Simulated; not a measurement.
# Sr2Hf (built on the sites of a database entry of HfBe2): phonon inputs changed, part 2 of 2

Which inputs matter for the phonons of Sr2Hf (built on the sites of a database entry of HfBe2), and which break the run?

DFT PBEsol, scalar-relativistic, plane waves, PAW.

So far, highest frequency on the path or at a solved wavevector (cm⁻¹): step 3 (the dispersion) 152.

The structure was built from a prototype and need not be the compound's stable phase.

### 4. Test: SCF threshold 0.001 eV

The change under test: SCF threshold 0.001 eV. Left out, the threshold of a response run is 1e-10 eV or tighter, since second derivatives need a tighter ground state than energies do; the typed value is looser. Against the base run the input also has a 2×2×2 q mesh and a cap on SCF iterations.

File input.yaml:

```yaml
crystal:
  lattice:
    - [5.8871168484, 0.0, 0.0]
    - [-2.9435584242, 5.0983927457, 0.0]
    - [0.0, 0.0, 3.3132417562]
  atoms:
    - { symbol: Hf, position: [0.0, 0.0, 0.0] }
    - { symbol: Sr, position: [0.3333333333, 0.6666666667, 0.5] }
    - { symbol: Sr, position: [0.6666666667, 0.3333333333, 0.5] }
kpoints:
  mp_grid: { grid: [10, 10, 12] }
hamiltonian:
  xc: pbesol
scf:
  occupations: { method: methfessel_paxton, width: 0.2 }
  max_iter: 50
  convergence: { dr2_threshold: 0.001 }
output:
  eigenvalues: true
phonons:
  method: dfpt
  qmesh: [2, 2, 2]
  temperatures: { t_max: 1000, t_step: 50 }
  qpath:
    path:
      - [[0.0, 0.0, 0.0], [0.5, 0.0, 0.0], [0.33333333, 0.33333333, 0.0], [0.0, 0.0, 0.0], [0.0, 0.0, 0.5], [0.5, 0.0, 0.5], [0.33333333, 0.33333333, 0.5], [0.0, 0.0, 0.5]]
      - [[0.5, 0.0, 0.5], [0.5, 0.0, 0.0]]
      - [[0.33333333, 0.33333333, 0.5], [0.33333333, 0.33333333, 0.0]]
    npoints: 10
```

Run with:

```console
$ dft run input.yaml --threads 8 --pin off --max-ram 14336MiB --backend cpu --events-out ev --progress --plain --runs-dir out
```

Numbers of over 12 decimals in the logs are rounded to 6 here.

The program printed:

```text
[...]
Crystal: 3 atoms, lattice volume = 99.446 Å³
Basis set: ecut = 420 eV, 1955 PW (Γ), exchange–correlation on 80×80×48 points (8 copies of the dense FFT grid, shifted against one another)
Bands: 28, of which v1, the nominal top of the filled ones, is band 23 counted from 1 (22 counted from 0)
Symmetry: 24 space group operations
k-points: 98 of 1200
[...]
SCF iter   1: F=—  HF=-22580.272177 eV  |F-HF|=—  |Δ(HF+E_count)|=         —  Δρ=4.51e-3  dr2=2.52e-2  ethr=1.77e-3  ⟨swp⟩=7.0  Hψ=12801  notcnv=0
[...]
SCF iter   6: F=-22580.271006 eV  HF=-22580.271012 eV  |F-HF|=5.42e-6  |Δ(HF+E_count)|=   8.97e-6  S|Δr|=    0.00e0  Δρ=5.61e-5  dr2=8.53e-6  ethr=1.49e-7  ⟨swp⟩=13.3  Hψ=28375  notcnv=0
SCF 1 converged in 6 iterations: F = -22580.271006 eV  dr2 = 8.53e-6
[...]
SCF iter   2: F=-22580.271009 eV  HF=-22580.271011 eV  |F-HF|=1.34e-6  |Δ(HF+E_count)|=   8.61e-7  S|Δr|=    0.00e0  Δρ=3.81e-5  dr2=2.96e-6  ethr=1.83e-8  ⟨swp⟩=5.2  Hψ=8303  notcnv=0
SCF 2 converged in 2 iterations: F = -22580.271009 eV  dr2 = 2.96e-6
[...]
SCF converged after 6 iterations
[...]
Free energy (F): -22580.271006 eV
[...]
Internal energy: -22580.256534 eV  (E = F + TS)
E sigma→0 (E₀):  -22580.267388 eV
Entropy (-TS):   -0.014472 eV (-4.824 meV/atom)
Fermi energy:    10.186088 eV
[...]
--- Band table (eV; the first three rows and the last of 98) ---
  k-point 0: bands = [... 19 lower, 5.3003, 8.9804, 10.2917, 10.2917, 10.2978, 10.2978, 11.4356, 11.9090, ... 1 higher]
  k-point 1: bands = [... 19 lower, 5.4444, 9.1649, 10.2397, 10.2397, 10.2537, 10.2537, 11.7095, 12.0872, ... 1 higher]
  k-point 2: bands = [... 19 lower, 5.8572, 9.6636, 10.0926, 10.0926, 10.1172, 10.1172, 12.5007, 12.5807, ... 1 higher]
  k-point 97: bands = [... 19 lower, 8.2552, 9.3593, 9.5689, 10.2370, 10.3966, 10.5278, 11.3751, 11.3826, ... 1 higher]
[...]
ASR residual: 1.948e-2 → 0.000e0 eV/Å²; symmetrization residual: 2.411e-7 eV/Å²
  ASR residual per site (eV/Å²): 1.95e-2 1.82e-2 1.82e-2
  Γ frequencies (cm⁻¹): 0.00 0.00 0.00 24.89 77.86 77.86 87.98 131.69 131.69
--- Phonons (arbitrary-q DFPT): 4 irreducible q on the 2×2×2 mesh ---
[...]
interpolated dispersion: 93 rows × 9 modes
[...]
```

The job ended after 1.9 min (8 threads of Intel Xeon Platinum 8488C (Sapphire Rapids), shared host; peak memory 1.9 GiB; 14 min of CPU time).

Numbers from this step:

```
sum-rule residual before enforcement                  : 0.01948 eV/Å²
lowest frequency on the path                          : -44.38 cm⁻¹
lowest optical zone-centre mode                       : 24.89 cm⁻¹
lowest mode on the q mesh (acoustic modes at Γ apart) : -39.7 cm⁻¹
```

Frequencies (cm⁻¹) solved at each irreducible wavevector; negative means imaginary. Frequencies by wavevector, by row:

```tsv
q in reciprocal lattice units	star	mode 1	mode 2	mode 3	mode 4	mode 5	mode 6	mode 7	mode 8	mode 9
0 0 0	1	0	0	0	24.9	77.9	77.9	88	131.7	131.7
0 0 -0.5	1	25.9	41.6	41.6	56.4	56.4	126.8	126.8	150.6	152.3
0 -0.5 0	3	25.2	33.4	35.9	41.4	43	61.8	75.1	117.8	131.6
0 -0.5 -0.5	3	-39.7	-26.2	26.1	37.4	45.3	92.9	122.8	145	147.8
```

Patterns of degenerate modes are one choice out of their space. Modes at Γ, with each element's share of the kinetic energy:

```tsv
mode	frequency (cm⁻¹)	symmetry	Hf %	Sr %
1	0.0	acoustic	50	50
2	0.0	acoustic	50	50
3	0.0	acoustic	50	50
4	24.9	B1g	0	100
5	77.9	E1u	50	50
6	77.9	E1u	50	50
7	88.0	A2u	50	50
8	131.7	E2g	0	100
9	131.7	E2g	0	100
```

With SCF threshold 0.001 eV the modes at Γ move by up to 0.1 cm⁻¹. The program converged the ground state far past the typed threshold, as a response run does, so the frequencies hardly move; the sum-rule residuals can still show it.

### 5. Test: response accuracy high

The change under test: response accuracy high. The key sets when the response loops end. Against the base run the input also has a 2×2×2 q mesh.

input.yaml: that of step 4 with these lines changed.

```diff
@@ -15,4 +15,2 @@
   occupations: { method: methfessel_paxton, width: 0.2 }
-  max_iter: 50
-  convergence: { dr2_threshold: 0.001 }
 output:
@@ -29 +27,2 @@
     npoints: 10
+  response_accuracy: high
```

The program printed:

```text
[...]
Crystal: 3 atoms, lattice volume = 99.446 Å³
Basis set: ecut = 420 eV, 1955 PW (Γ), exchange–correlation on 80×80×48 points (8 copies of the dense FFT grid, shifted against one another)
Bands: 28, of which v1, the nominal top of the filled ones, is band 23 counted from 1 (22 counted from 0)
Symmetry: 24 space group operations
k-points: 98 of 1200
[...]
SCF iter   1: F=—  HF=-22580.272179 eV  |F-HF|=—  |Δ(HF+E_count)|=         —  Δρ=4.51e-3  dr2=2.52e-2  ethr=1.77e-3  ⟨swp⟩=7.0  Hψ=12801  notcnv=0
[...]
SCF iter  11: F=-22580.271010 eV  HF=-22580.271010 eV  |F-HF|=7.28e-12  |Δ(HF+E_count)|=    0.00e0  S|Δr|=    0.00e0  Δρ=3.81e-8  dr2=1.41e-12  ethr=1.00e-12  ⟨swp⟩=6.2  Hψ=14068  notcnv=0
[...]
SCF 1 converged in 11 iterations: F = -22580.271010 eV  dr2 = 1.41e-12
[...]
SCF iter   6: F=-22580.271010 eV  HF=-22580.271010 eV  |F-HF|=7.28e-12  |Δ(HF+E_count)|=  7.28e-12  S|Δr|=    0.00e0  Δρ=8.70e-8  dr2=9.00e-12  ethr=1.00e-12  ⟨swp⟩=2.5  Hψ=7347  notcnv=0
SCF 2 converged in 6 iterations: F = -22580.271010 eV  dr2 = 9.00e-12
[...]
SCF converged after 11 iterations
[...]
Free energy (F): -22580.271010 eV
[...]
Internal energy: -22580.256522 eV  (E = F + TS)
E sigma→0 (E₀):  -22580.267388 eV
Entropy (-TS):   -0.014488 eV (-4.829 meV/atom)
Fermi energy:    10.185853 eV
[...]
--- Band table (eV; the first three rows and the last of 98) ---
  k-point 0: bands = [... 19 lower, 5.3000, 8.9802, 10.2917, 10.2917, 10.2974, 10.2974, 11.4362, 11.9094, ... 1 higher]
  k-point 1: bands = [... 19 lower, 5.4441, 9.1647, 10.2397, 10.2397, 10.2533, 10.2533, 11.7101, 12.0876, ... 1 higher]
  k-point 2: bands = [... 19 lower, 5.8569, 9.6633, 10.0925, 10.0925, 10.1169, 10.1169, 12.5013, 12.5812, ... 1 higher]
  k-point 97: bands = [... 19 lower, 8.2549, 9.3589, 9.5685, 10.2372, 10.3968, 10.5277, 11.3744, 11.3819, ... 1 higher]
[...]
ASR residual: 3.844e-5 → 0.000e0 eV/Å²; symmetrization residual: 1.100e-7 eV/Å²
  ASR residual per site (eV/Å²): 1.67e-5 3.84e-5 3.84e-5
  Γ frequencies (cm⁻¹): 0.00 0.00 0.00 24.84 77.84 77.84 87.96 131.70 131.70
--- Phonons (arbitrary-q DFPT): 4 irreducible q on the 2×2×2 mesh ---
[...]
interpolated dispersion: 93 rows × 9 modes
[...]
```

Run time: 2.2 min. Hardware: 8 threads; peak memory 1.9 GiB; 16 min of CPU time.

This step gave:

```yaml
sum_rule_residual_before_enforcement: 3.84e-5 eV/Å²
lowest_frequency_on_the_path: -44.37 cm⁻¹
lowest_optical_zone_centre_mode: 24.84 cm⁻¹
lowest_mode_on_the_q_mesh_acoustic_modes_at_gamma_apart: -39.74 cm⁻¹
```

Frequencies (cm⁻¹) solved at each irreducible wavevector; negative means imaginary. Frequencies by wavevector, by row:

```tsv
q in reciprocal lattice units	star	mode 1	mode 2	mode 3	mode 4	mode 5	mode 6	mode 7	mode 8	mode 9
0 0 0	1	0	0	0	24.8	77.8	77.8	88	131.7	131.7
0 0 -0.5	1	25.8	41.6	41.6	56.4	56.4	126.8	126.8	150.7	152.3
0 -0.5 0	3	25.2	33.3	35.9	41.3	43	61.7	75.1	117.8	131.6
0 -0.5 -0.5	3	-39.7	-26.3	26.1	37.4	45.3	93	122.8	145	147.8
```

Patterns of degenerate modes are one choice out of their space. Modes at Γ, with each element's share of the kinetic energy:

```tsv
mode	frequency (cm⁻¹)	symmetry	Hf %	Sr %
1	0.0	acoustic	50	50
2	0.0	acoustic	50	50
3	0.0	acoustic	50	50
4	24.8	B1g	0	100
5	77.8	E1u	50	50
6	77.8	E1u	50	50
7	88.0	A2u	50	50
8	131.7	E2g	0	100
9	131.7	E2g	0	100
```

With response accuracy high the modes at Γ move by less than 0.1 cm⁻¹.

### 6. Outcome

| Item | Value |
| --- | --- |
| highest optical mode at the zone centre (no LO-TO term), base | 132 cm⁻¹ |
| lowest optical zone-centre mode, base | 24.8 cm⁻¹ |
| highest optical mode at the zone centre (no LO-TO term), SCF threshold 0.001 eV | 132 cm⁻¹ |
| lowest optical zone-centre mode, SCF threshold 0.001 eV | 24.9 cm⁻¹ |
| highest optical mode at the zone centre (no LO-TO term), response accuracy high | 132 cm⁻¹ |
| lowest optical zone-centre mode, response accuracy high | 24.8 cm⁻¹ |

What this shows: With SCF threshold 0.001 eV the modes at Γ move by up to 0.1 cm⁻¹. The program converged the ground state far past the typed threshold, as a response run does, so the frequencies hardly move; the sum-rule residuals can still show it. With response accuracy high the modes at Γ move by less than 0.1 cm⁻¹. The base run itself has imaginary modes: it ran to its end, but the structure is not a minimum. With no gap, or one that is small against the smearing, the frequencies hang on the k mesh and the smearing, most of all near Kohn anomalies. Spin-orbit coupling is left out, which can matter for the heavy elements here. A phonon run warned that its eigensolver left some bands unconverged in a pass. The starting cell was built on a prototype and not taken from a measurement, so the phase need not exist. These are harmonic frequencies at zero temperature: anharmonic shifts, linewidths and thermal expansion are left out.

[Logs are printed without paths, hosts, clocks, repeated set-up lines and the standing remarks that a program may print on its own settings, such as how far it seeks lower states.]

[Hosts, paths, dates, database ids (printed as entryN), source tags and the programs' standing remarks are cut or masked in the printed files.]
